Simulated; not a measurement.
# C_i (4-fold void) (−2) in a 54-atom cell of SiC (F-43m)

Wanted: the geometry of C_i (4-fold void) at charge −2 in SiC (F-43m), and the states that it brings. We take a cell of 54 host atoms with 1 C put in.

Calculated with an electronic-structure code; plane-wave PAW DFT, r2SCAN; relaxation and single points of a defect supercell at fixed charge in a uniform background.

## Step 1: Starting point

The cell holds 55 atoms: 27 Si and 28 C. Cell: a = 9.242 Å, b = 9.242 Å, c = 9.242 Å, α = 60.0°, β = 60.0°, γ = 60.0°. It derives from SiC (space group F-43m). Nearest the centre at fractional (0.250, 0.917, 0.250): C55 at 0.00 Å, Si21 at 1.89 Å, Si3 at 1.89 Å, Si19 at 1.89 Å, Si33 at 1.89 Å, C4 at 2.18 Å, C20 at 2.18 Å, C2 at 2.18 Å. The cell carries charge −2.

The host's dielectric constants go in as inputs: 7.06 for the electrons alone, 10.43 with the ions, computed on the host (DFPT, PBEsol, on the r2SCAN cell), and a cell off the functional's own equilibrium shifts the ionic part.

The cell's shortest repeat is 9.2 Å.

## Step 2: Relaxation, r2SCAN

Each atom starts 0.05 Å or so off its site in a random direction: a symmetric start keeps its symmetry, and would miss off-centre moves and Jahn–Teller distortions. Forces are taken on a 2×2×2 shifted mesh. The cell holds 2 electrons more than the neutral one, with a uniform background that keeps it neutral on the whole.

Contents of qm2.relax/input.yaml:

```yaml
crystal:
  lattice:
    - [0.0, 6.53488873, 6.53488873]
    - [6.53488873, 0.0, 6.53488873]
    - [6.53488873, 6.53488873, 0.0]
  atoms:
    - { symbol: Si, position: [0.0, 0.0, 0.0] }
    - { symbol: C, position: [0.08333333, 0.08333333, 0.08333333] }
    - { symbol: Si, position: [0.0, 0.0, 0.33333333] }
    - { symbol: C, position: [0.08333333, 0.08333333, 0.41666667] }
    - { symbol: Si, position: [0.0, 0.0, 0.66666667] }
    - { symbol: C, position: [0.08333333, 0.08333333, 0.75] }
    - { symbol: Si, position: [0.0, 0.33333333, 0.0] }
    - { symbol: C, position: [0.08333333, 0.41666667, 0.08333333] }
    - { symbol: Si, position: [0.0, 0.33333333, 0.33333333] }
    - { symbol: C, position: [0.08333333, 0.41666667, 0.41666667] }
    - { symbol: Si, position: [0.0, 0.33333333, 0.66666667] }
    - { symbol: C, position: [0.08333333, 0.41666667, 0.75] }
    - { symbol: Si, position: [0.0, 0.66666667, 0.0] }
    - { symbol: C, position: [0.08333333, 0.75, 0.08333333] }
    - { symbol: Si, position: [0.0, 0.66666667, 0.33333333] }
    - { symbol: C, position: [0.08333333, 0.75, 0.41666667] }
    - { symbol: Si, position: [0.0, 0.66666667, 0.66666667] }
    - { symbol: C, position: [0.08333333, 0.75, 0.75] }
    - { symbol: Si, position: [0.33333333, 0.0, 0.0] }
    - { symbol: C, position: [0.41666667, 0.08333333, 0.08333333] }
    - { symbol: Si, position: [0.33333333, 0.0, 0.33333333] }
    - { symbol: C, position: [0.41666667, 0.08333333, 0.41666667] }
    - { symbol: Si, position: [0.33333333, 0.0, 0.66666667] }
    - { symbol: C, position: [0.41666667, 0.08333333, 0.75] }
    - { symbol: Si, position: [0.33333333, 0.33333333, 0.0] }
    - { symbol: C, position: [0.41666667, 0.41666667, 0.08333333] }
    - { symbol: Si, position: [0.33333333, 0.33333333, 0.33333333] }
    - { symbol: C, position: [0.41666667, 0.41666667, 0.41666667] }
    - { symbol: Si, position: [0.33333333, 0.33333333, 0.66666667] }
    - { symbol: C, position: [0.41666667, 0.41666667, 0.75] }
    - { symbol: Si, position: [0.33333333, 0.66666667, 0.0] }
    - { symbol: C, position: [0.41666667, 0.75, 0.08333333] }
    - { symbol: Si, position: [0.33333333, 0.66666667, 0.33333333] }
    - { symbol: C, position: [0.41666667, 0.75, 0.41666667] }
    - { symbol: Si, position: [0.33333333, 0.66666667, 0.66666667] }
    - { symbol: C, position: [0.41666667, 0.75, 0.75] }
    - { symbol: Si, position: [0.66666667, 0.0, 0.0] }
    - { symbol: C, position: [0.75, 0.08333333, 0.08333333] }
    - { symbol: Si, position: [0.66666667, 0.0, 0.33333333] }
    - { symbol: C, position: [0.75, 0.08333333, 0.41666667] }
    - { symbol: Si, position: [0.66666667, 0.0, 0.66666667] }
    - { symbol: C, position: [0.75, 0.08333333, 0.75] }
    - { symbol: Si, position: [0.66666667, 0.33333333, 0.0] }
    - { symbol: C, position: [0.75, 0.41666667, 0.08333333] }
    - { symbol: Si, position: [0.66666667, 0.33333333, 0.33333333] }
    - { symbol: C, position: [0.75, 0.41666667, 0.41666667] }
    - { symbol: Si, position: [0.66666667, 0.33333333, 0.66666667] }
    - { symbol: C, position: [0.75, 0.41666667, 0.75] }
    - { symbol: Si, position: [0.66666667, 0.66666667, 0.0] }
    - { symbol: C, position: [0.75, 0.75, 0.08333333] }
    - { symbol: Si, position: [0.66666667, 0.66666667, 0.33333333] }
    - { symbol: C, position: [0.75, 0.75, 0.41666667] }
    - { symbol: Si, position: [0.66666667, 0.66666667, 0.66666667] }
    - { symbol: C, position: [0.75, 0.75, 0.75] }
    - { symbol: C, position: [0.25, 0.916667, 0.25] }
  host:
    repeats: [3, 3, 3]
    atoms:
      - { symbol: Si, position: [0.0, 0.0, 0.0] }
      - { symbol: C, position: [0.25, 0.25, 0.25] }
total_charge: -2
basis:
  ecutwfc: 500
  xc_grid: 2
hamiltonian:
  xc: r2scan
  pseudopotentials: { kind: paw, paw: { folder: soft_1 } }
kpoints:
  mp_grid: { grid: [2, 2, 2], shift: [0.5, 0.5, 0.5] }
scf:
  occupations: { method: fixed }
  max_iter: 100
output:
  forces: true
  charged_corrections:
    epsilon: 7.06
    static_epsilon: 10.43
    defect_position: [0.25, 0.916667, 0.25]
relax:
  f_tol: 0.02
  max_steps: 80
  random_displacement: { amplitude: 0.05, seed: 3595 }
checkpoint:
  write: "../qm2.relax.run"
  compress: false
  write_wavefunctions: true
  write_every: 100000
```

The run is started by

```
$ dft run input.yaml --threads 4 --pin off --max-ram 7536MiB --backend cpu --events-out ev --progress --plain --runs-dir out
```

Numbers of over 12 decimals in the logs are rounded to 6 here.

Log:

```text
[... repeated set-up lines and file paths are left out, and long positions are rounded to six places ...]
Engine: dft, aarch64-unknown-linux-gnu
Pseudopotentials: kind: paw
Pseudopotential: Si, paw, valence charge 4, recommended cutoff 500 eV (meta_gga), soft_1/Si.paw
Pseudopotential: C, paw, valence charge 4, recommended cutoff 500 eV (meta_gga), soft_1/C.paw
Functional definition: r2SCAN
  parameter k0 = 0.174
  parameter k1 = 0.065
  parameter a1 = 4.9479
  exchange = r2scan_x(k0 = k0, k1 = k1, a1 = a1)
  correlation = r2scan_c
Crystal: 55 atoms, lattice volume = 558.142 Å³
Basis set: ecut = 500 eV, 14163 PW (Γ), exchange–correlation on 144×144×144 points (8 copies of the dense FFT grid, shifted against one another)
Bands: 166, of which v1, the nominal top of the filled ones, is band 111 counted from 1 (110 counted from 0)
Symmetry: 1 space group operations
k-points: 4 of 8 (time reversal used)
Non-local potential: Si, projectors of the file, l = 0: 2, l = 1: 2, l = 2: 1
Non-local potential: C, projectors of the file, l = 0: 2, l = 1: 2, l = 2: 1
PAW form: soft (Blöchl's): semilocal exchange-correlation on the pseudo side does not see the compensation charge
PAW frozen core: Si, regenerated for the run's functional (the file was generated under x = pbe(κ = 0.804, μ = 0.219515), c = pbe(β = 0.066725))
PAW frozen core: C, regenerated for the run's functional (the file was generated under x = pbe(κ = 0.804, μ = 0.219515), c = pbe(β = 0.066725))
PAW one-centre angular grid: Si, 302 points (default); XC on 160 Gauss nodes
PAW one-centre angular grid: C, 302 points (default); XC on 219 of its mesh's 2255 points in the sphere
Initial density: superposition of atomic densities (chi_scale 0.1, normalization cell, long waves kept (reshape's long-wave potential 0.09 eV rms))
Initial wavefunctions: pseudopotential atomic-orbital guess
Functional: x = r2scan, c = r2scan; τ floored in thin density (d = 2e-4 eV/Å³)
SCF iter   1: F=—  HF=-24308.416582 eV  |F-HF|=—  |Δ(HF+E_count)|=         —  Δρ=1.31e-1  dr2=1.19e2  dr2_τ=1.42e1  ethr=3.10e-3  ⟨swp⟩=5.0  Hψ=2319  notcnv=0  defer=210
preconditioner: auto → Resta (q_TF=auto, 2.340 Å⁻¹)  ε∞=4.0  [insulator: Δε(μ)=0.082 eV  Ē_g=13.542 eV  n_scr=112 (ndim 8)  ℏωp=23.4 eV  f_vac=0.000  ε∞_Penn≈4.0]
SCF iter   2: F=—  HF=-24281.060793 eV  |F-HF|=—  |Δ(HF+E_count)|=    2.74e1  Δρ=4.93e-2  dr2=1.48e1  dr2_τ=1.62e0  ethr=3.10e-3  ⟨swp⟩=4.0  Hψ=1196  notcnv=0  defer=209
SCF iter   3: F=—  HF=-24282.265544 eV  |F-HF|=—  |Δ(HF+E_count)|=    1.20e0  Δρ=2.98e-2  dr2=8.27e0  dr2_τ=5.96e-1  ethr=3.10e-3  ⟨swp⟩=3.0  Hψ=1106  notcnv=0  defer=210
SCF iter   4: F=—  HF=-24281.629335 eV  |F-HF|=—  |Δ(HF+E_count)|=   6.36e-1  Δρ=1.28e-2  dr2=6.41e-1  dr2_τ=4.06e-2  ethr=3.10e-3  ⟨swp⟩=3.0  Hψ=808  notcnv=0  defer=212
SCF iter   5: F=—  HF=-24281.733090 eV  |F-HF|=—  |Δ(HF+E_count)|=   1.04e-1  Δρ=2.11e-3  dr2=2.46e-2  dr2_τ=1.37e-3  ethr=2.89e-4  ⟨swp⟩=2.8  Hψ=1052  notcnv=0  defer=212
SCF iter   6: F=—  HF=-24281.736664 eV  |F-HF|=—  |Δ(HF+E_count)|=   3.57e-3  Δρ=1.00e-3  dr2=7.69e-3  dr2_τ=4.72e-4  ethr=1.11e-5  ⟨swp⟩=3.0  Hψ=818  notcnv=0  defer=212
SCF iter   7: F=—  HF=-24281.736109 eV  |F-HF|=—  |Δ(HF+E_count)|=   5.55e-4  Δρ=2.55e-4  dr2=2.69e-4  dr2_τ=2.65e-5  ethr=3.46e-6  ⟨swp⟩=2.2  Hψ=780  notcnv=0  defer=212
SCF iter   8: F=—  HF=-24281.736240 eV  |F-HF|=—  |Δ(HF+E_count)|=   1.31e-4  Δρ=8.65e-5  dr2=4.10e-5  dr2_τ=2.93e-6  ethr=1.21e-7  ⟨swp⟩=2.0  Hψ=882  notcnv=0  defer=212
SCF iter   9: F=-24281.736248 eV  HF=-24281.736249 eV  |F-HF|=1.68e-6  |Δ(HF+E_count)|=   9.18e-6  Δρ=2.83e-5  dr2=5.12e-6  dr2_τ=3.02e-7  ethr=4.50e-9  ⟨swp⟩=5.0  Hψ=2166  notcnv=0
SCF 1 converged in 9 iterations: F = -24281.736248 eV  dr2 = 5.12e-6
  greatest PAW one-centre occupation: 0.770 electrons in one spin orbital (limit 2), on the C atom at site 54 (counted from 0), in its partial waves of l = 0
relax step   1: F+E_penalty+E_count = -24281.73624763 eV  Δ(F+E_penalty+E_count) = +0.000e0 eV  max|allowed force component| = 3.640e0 eV/Å  Δτ_max = 0.0000 Å  (9 SCF iters, dr2 threshold 1.00e-5 eV, accepted)
[... the SCF cycles and remarks between the steps are left out from here to the last step ...]
relax step   2: F+E_penalty+E_count = -24283.70035489 eV  Δ(F+E_penalty+E_count) = -1.964e0 eV  max|allowed force component| = 2.495e0 eV/Å  Δτ_max = 0.0955 Å  (7 SCF iters, dr2 threshold 1.00e-4 eV, accepted)
relax step   3: F+E_penalty+E_count = -24285.11303249 eV  Δ(F+E_penalty+E_count) = -1.413e0 eV  max|allowed force component| = 1.368e0 eV/Å  Δτ_max = 0.2000 Å  (6 SCF iters, dr2 threshold 1.00e-4 eV, accepted)
relax step   4: F+E_penalty+E_count = -24285.44972357 eV  Δ(F+E_penalty+E_count) = -3.367e-1 eV  max|allowed force component| = 1.006e0 eV/Å  Δτ_max = 0.0682 Å  (5 SCF iters, dr2 threshold 1.00e-4 eV, accepted)
relax step   5: F+E_penalty+E_count = -24285.56608365 eV  Δ(F+E_penalty+E_count) = -1.164e-1 eV  max|allowed force component| = 1.438e0 eV/Å  Δτ_max = 0.0516 Å  (5 SCF iters, dr2 threshold 1.00e-4 eV, accepted)
relax step   6: F+E_penalty+E_count = -24285.87024176 eV  Δ(F+E_penalty+E_count) = -3.042e-1 eV  max|allowed force component| = 1.657e0 eV/Å  Δτ_max = 0.1949 Å  (6 SCF iters, dr2 threshold 1.00e-4 eV, accepted)
relax step   7: F+E_penalty+E_count = -24285.94392667 eV  Δ(F+E_penalty+E_count) = -7.368e-2 eV  max|allowed force component| = 2.202e0 eV/Å  Δτ_max = 0.1939 Å  (6 SCF iters, dr2 threshold 1.00e-4 eV, accepted)
relax step   8: F+E_penalty+E_count = -24286.20854458 eV  Δ(F+E_penalty+E_count) = -2.646e-1 eV  max|allowed force component| = 1.198e0 eV/Å  Δτ_max = 0.1651 Å  (6 SCF iters, dr2 threshold 1.00e-4 eV, accepted)
relax step   9: F+E_penalty+E_count = -24286.42817671 eV  Δ(F+E_penalty+E_count) = -2.196e-1 eV  max|allowed force component| = 4.724e-1 eV/Å  Δτ_max = 0.2000 Å  (6 SCF iters, dr2 threshold 1.00e-4 eV, accepted)
relax step  10: F+E_penalty+E_count = -24286.41641940 eV  Δ(F+E_penalty+E_count) = +1.176e-2 eV  max|allowed force component| = 1.139e0 eV/Å  Δτ_max = 0.1952 Å  (7 SCF iters, dr2 threshold 3.47e-5 eV, rejected (line search))
relax step  11: F+E_penalty+E_count = -24286.53739017 eV  Δ(F+E_penalty+E_count) = -1.092e-1 eV  max|allowed force component| = 6.691e-1 eV/Å  Δτ_max = 0.0947 Å  (8 SCF iters, accepted)
relax step  12: F+E_penalty+E_count = -24286.62293161 eV  Δ(F+E_penalty+E_count) = -8.554e-2 eV  max|allowed force component| = 5.248e-1 eV/Å  Δτ_max = 0.0977 Å  (6 SCF iters, dr2 threshold 6.96e-5 eV, accepted)
relax step  13: F+E_penalty+E_count = -24286.73731072 eV  Δ(F+E_penalty+E_count) = -1.144e-1 eV  max|allowed force component| = 9.546e-1 eV/Å  Δτ_max = 0.1500 Å  (6 SCF iters, dr2 threshold 1.00e-4 eV, accepted)
relax step  14: F+E_penalty+E_count = -24286.83074452 eV  Δ(F+E_penalty+E_count) = -9.343e-2 eV  max|allowed force component| = 1.697e0 eV/Å  Δτ_max = 0.1402 Å  (6 SCF iters, dr2 threshold 1.00e-4 eV, accepted)
relax step  15: F+E_penalty+E_count = -24286.94954902 eV  Δ(F+E_penalty+E_count) = -1.188e-1 eV  max|allowed force component| = 5.526e-1 eV/Å  Δτ_max = 0.1608 Å  (6 SCF iters, dr2 threshold 1.00e-4 eV, accepted)
relax step  16: F+E_penalty+E_count = -24286.95873584 eV  Δ(F+E_penalty+E_count) = -9.187e-3 eV  max|allowed force component| = 5.679e-1 eV/Å  Δτ_max = 0.2000 Å  (6 SCF iters, dr2 threshold 3.24e-5 eV, accepted)
relax step  17: F+E_penalty+E_count = -24287.00556118 eV  Δ(F+E_penalty+E_count) = -4.683e-2 eV  max|allowed force component| = 2.166e-1 eV/Å  Δτ_max = 0.0687 Å  (5 SCF iters, dr2 threshold 3.42e-5 eV, accepted)
relax step  18: F+E_penalty+E_count = -24287.00728582 eV  Δ(F+E_penalty+E_count) = -1.725e-3 eV  max|allowed force component| = 2.435e-1 eV/Å  Δτ_max = 0.0288 Å  (5 SCF iters, dr2 threshold 6.82e-6 eV, accepted)
relax step  19: F+E_penalty+E_count = -24286.98873152 eV  Δ(F+E_penalty+E_count) = +1.855e-2 eV  max|allowed force component| = 5.101e-1 eV/Å  Δτ_max = 0.1165 Å  (6 SCF iters, dr2 threshold 8.62e-6 eV, rejected (line search))
relax step  20: F+E_penalty+E_count = -24287.01039323 eV  Δ(F+E_penalty+E_count) = -3.107e-3 eV  max|allowed force component| = 4.789e-2 eV/Å  Δτ_max = 0.0314 Å  (8 SCF iters, accepted)
relax step  21: F+E_penalty+E_count = -24287.01093970 eV  Δ(F+E_penalty+E_count) = -5.465e-4 eV  max|allowed force component| = 7.622e-2 eV/Å  Δτ_max = 0.0247 Å  (6 SCF iters, accepted)
SCF iter   1: F=—  HF=-24287.011391 eV  |F-HF|=—  |Δ(HF+E_count)|=         —  Δρ=3.60e-4  dr2=6.16e-4  dr2_τ=5.02e-4  ethr=3.68e-6  ⟨swp⟩=5.5  Hψ=1333  notcnv=0  defer=212
SCF iter   2: F=—  HF=-24287.011360 eV  |F-HF|=—  |Δ(HF+E_count)|=   3.06e-5  Δρ=1.76e-4  dr2=1.33e-4  dr2_τ=3.16e-6  ethr=2.77e-7  ⟨swp⟩=2.0  Hψ=1115  notcnv=0  defer=212
SCF iter   3: F=—  HF=-24287.011358 eV  |F-HF|=—  |Δ(HF+E_count)|=   2.11e-6  Δρ=6.38e-5  dr2=4.40e-5  dr2_τ=3.81e-6  ethr=6.00e-8  ⟨swp⟩=2.5  Hψ=916  notcnv=0  defer=196
SCF iter   4: F=—  HF=-24287.011117 eV  |F-HF|=—  |Δ(HF+E_count)|=   2.41e-4  Δρ=1.83e-5  dr2=1.28e-6  dr2_τ=7.29e-8  ethr=1.98e-8  ⟨swp⟩=2.0  Hψ=914  notcnv=0  defer=194
SCF iter   5: F=—  HF=-24287.011117 eV  |F-HF|=—  |Δ(HF+E_count)|=   5.00e-7  Δρ=4.87e-6  dr2=1.08e-7  dr2_τ=7.45e-9  ethr=5.77e-10  ⟨swp⟩=2.0  Hψ=914  notcnv=0  defer=194
SCF iter   6: F=-24287.011117 eV  HF=-24287.011117 eV  |F-HF|=6.00e-10  |Δ(HF+E_count)|=   3.97e-8  Δρ=6.44e-7  dr2=1.91e-9  dr2_τ=2.13e-10  ethr=4.50e-11  ⟨swp⟩=4.8  Hψ=1907  notcnv=0
SCF 22 converged in 6 iterations: F = -24287.011117 eV  dr2 = 1.91e-9
relax step  22: F+E_penalty+E_count = -24287.01111733 eV  Δ(F+E_penalty+E_count) = -1.776e-4 eV  max|allowed force component| = 1.363e-2 eV/Å  Δτ_max = 0.0070 Å  (6 SCF iters, accepted)
NSCF: frozen V_eff on 4 k-points
the band table was solved once a step of the walk had ended and its energy, with any forces and stress, was formed, with the checks that follow a solve (3716 applications of the Hamiltonian). They found nothing against the state; [...]
iter 1 solved again at ethr=1.00e-12 eV; its pass at ethr=3.10e-3 eV (dr2=1.94e-9 eV) is discarded
SCF iter   1: F=—  HF=-24287.011117 eV  |F-HF|=—  |Δ(HF+E_count)|=         —  Δρ=6.46e-7  dr2=1.92e-9  dr2_τ=2.14e-10  ethr=1.00e-12  ⟨swp⟩=2.0  Hψ=2270  notcnv=0
SCF iter   2: F=-24287.011117 eV  HF=-24287.011117 eV  |F-HF|=4.18e-10  |Δ(HF+E_count)|=  6.04e-10  Δρ=3.64e-7  dr2=5.61e-10  dr2_τ=1.93e-11  ethr=1.00e-12  ⟨swp⟩=3.0  Hψ=1255  notcnv=0
SCF 23 converged in 2 iterations: F = -24287.011117 eV  dr2 = 5.61e-10
NSCF: frozen V_eff on 4 k-points
the band table was solved once a step of the walk had ended and its energy, with any forces and stress, was formed, with the checks that follow a solve (2459 applications of the Hamiltonian). They found nothing against the state; [...]
SCF converged after 2 iterations
Free energy (F): -24287.011117 eV
Harris-Foulkes:  -24287.011117 eV  (|F-HF|=4.18e-10)
Internal energy: -24287.011117 eV  (E = F + TS)
E sigma→0 (E₀):  -24287.011117 eV
Fermi energy:    11.921791 eV
--- Per-component energies (eV) ---
  E_band       = 737.239234
  E_kinetic    = 3760.713866
  E_local      = -2692.206299  (includes V_loc(G=0)·N_el)
  E_nonlocal   = 1223.444674
  E_hartree    = 921.014071
  E_xc         = -2814.030390
  E_vxc        = -3286.289029  (∫ρ·V_xc dr)
  E_paw        = -16842.840488  (= ΣΔE_a)
  E_vpaw       = -264.520209  (= ΣTr[D̂ρ^β])
  E_aug_tail   = 0.000397  (compensation charges beyond the density's cutoff)
  E_vtau       = 154.067749  (kinetic-family band-sum trace: ∫τ·v_τ [+ j·A + Jᵃ·Aᵃ] dr)
  E_ewald      = -7840.349587
  E_core_change = -2.757362  (= ΣΔE_core)
  E_smearing   = -0.000000  (= −TS)
  E_closure    = 0.000000  (closes the sum)
  E_deformation_potential = -36.594934  (in the stress; not in F)
  Σ components = -24287.011117   (vs F -24287.011117, Δ=0.00e0)
--- Forces (eV/Å), atoms counted from 1 ---
  atom   1  Si     0.00379058    -0.00739077    -0.00348049
  atom   2  C     -0.01363194     0.01214837    -0.00755259
  atom   3  Si     0.00350737    -0.00163057    -0.00621631
  atom   4  C     -0.00628515     0.00217405    -0.00222255
  [... 11 atoms left out ...]
  atom  16  C     -0.00273460    -0.00502220     0.01142858
  [... 2 atoms left out ...]
  atom  19  Si    -0.00215775    -0.00990211    -0.00197491
  atom  20  C      0.00260596     0.00632258     0.00211029
  atom  21  Si     0.00071238     0.00230661     0.00033798
  [... 11 atoms left out ...]
  atom  33  Si    -0.00035132     0.00438738    -0.00239791
  atom  34  C      0.00438336    -0.00301436     0.00196955
  [... 20 atoms left out ...]
  atom  55  C     -0.00224185     0.01155278     0.00162828
  max |Σ_I F_I| component: 2.23e-3 eV/Å
--- Charged-cell corrections in eV (Makov–Payne, q = -2.000 e, ε = 10.430) ---
  F (periodic)     = -24287.011117  (uncorrected; the corrections below are reported, never added to it)
  E_corr1          = +0.968625  (monopole, q²α_M/2εL)
  F Makov-Payne    = -24286.042493  (F + E_corr1; no measured alignment; for a localised charge, not one spread in a band: unchecked)
  no potential alignment in this run, which stands beside a crystal: run the host's input off dft write-host-input, and read the two finished runs by dft place-levels (neither reads a slab, a wire or a sheet, whose cell leaves a vacuum)
--- Band table (eV) ---
  k-point 0: bands = ["-6.9933", "-6.1360", "-5.4681", "-4.9514", [... 158 left out ...] "18.3479", "18.5054", "18.5552", "18.6958"]
  k-point 1: bands = ["-6.8200", "-6.1485", "-5.7785", "-5.4545", [... 158 left out ...] "18.1487", "18.2899", "18.3548", "18.4179"]
  [... further k-points left out ...]
--- Relaxed structure (22 steps of the walk, 20 accepted, 0 SCFs on fresh bases) ---
  F+E_penalty+E_count = -24287.01111733 eV   max|allowed force component| = 1.363e-2 eV/Å
  atoms:
    - { symbol: Si, position: [-0.010623, -0.000382, -0.000565] }
    - { symbol: C, position: [0.014773, 0.103189, 0.100697] }
    - { symbol: Si, position: [0.001132, -0.001994, 0.339404] }
    - { symbol: C, position: [0.082200, 0.084081, 0.424564] }
    [... 11 atoms left out ...]
    - { symbol: C, position: [0.083217, 0.745882, 0.421392] }
    [... 2 atoms left out ...]
    - { symbol: Si, position: [0.389163, -0.019590, -0.013010] }
    - { symbol: C, position: [0.437348, 0.080146, 0.083684] }
    - { symbol: Si, position: [0.333902, -0.000356, 0.332633] }
    [... 11 atoms left out ...]
    - { symbol: Si, position: [0.334182, 0.667308, 0.332891] }
    - { symbol: C, position: [0.418027, 0.749187, 0.417398] }
    [... 20 atoms left out ...]
    - { symbol: C, position: [0.178212, 1.025583, 0.123560] }
```

It took 8.5 min on 4 threads of Arm Neoverse V1, shared host; peak memory 2.8 GiB.

Step by step:

```tsv
step	energy less that of the first step (eV)	largest force component (eV/Å)
1	0.0000	3.6401
2	-1.9641	2.4953
3	-3.3768	1.3681
4	-3.7135	1.0055
5	-3.8298	1.4381
6	-4.1340	1.6567
7	-4.2077	2.2016
8	-4.4723	1.1984
9	-4.6919	0.4724
10	-4.6802	1.1386
11	-4.8011	0.6691
12	-4.8867	0.5248
13	-5.0011	0.9546
14	-5.0945	1.6967
15	-5.2133	0.5526
16	-5.2225	0.5679
17	-5.2693	0.2166
18	-5.2710	0.2435
19	-5.2525	0.5101
20	-5.2741	0.0479
21	-5.2747	0.0762
22	-5.2749	0.0136
```

Relaxation steps 10, 19 were tried and not accepted.

The atoms that moved most (Å, from the sites as typed, ahead of the random displacement, the mean shift of all atoms taken out):

```tsv
atom	dx	dy	dz	length
C55	-0.114	-1.302	0.240	1.328
C2	0.244	-0.341	-0.321	0.528
Si19	-0.212	0.274	0.234	0.418
C20	-0.018	0.131	0.111	0.173
C32	-0.094	0.098	0.009	0.136
Si1	-0.005	-0.079	-0.075	0.109
Si37	-0.015	0.073	0.040	0.084
Si7	0.050	-0.049	-0.034	0.078
```

The largest force component ends at 0.0136 eV/Å, within the tolerance of 0.02 eV/Å. The energy fell by 5.27 eV, counted from the randomly displaced start.

Neighbours of C55 at the end:

```tsv
atom	distance (Å)
C2	1.387
Si19	1.679
Si3	1.835
C20	2.503
Si7	2.509
C32	2.583
Si1	2.667
C4	2.715
```

Among the bonds that opened: C2–Si19 1.89 to 2.83 Å.

Among the atoms that came to bonding distance: C2–C55 1.39 Å (from 2.18).

(Part 1 of 2 ends here.)

[Logs are printed without paths, hosts, clocks, repeated set-up lines and the standing remarks that a program may print on its own settings, such as how far it seeks lower states.]

[Hosts, paths, dates, database ids (printed as entryN), source tags and the programs' standing remarks are cut or masked in the printed files.]

[A defect's name tells the site on which it was built; relaxed atoms can leave that site.]

[For some hosts the program warned that the k-mesh of the response run may be too coarse for force constants and the static dielectric constant; such warnings are not shown here.]
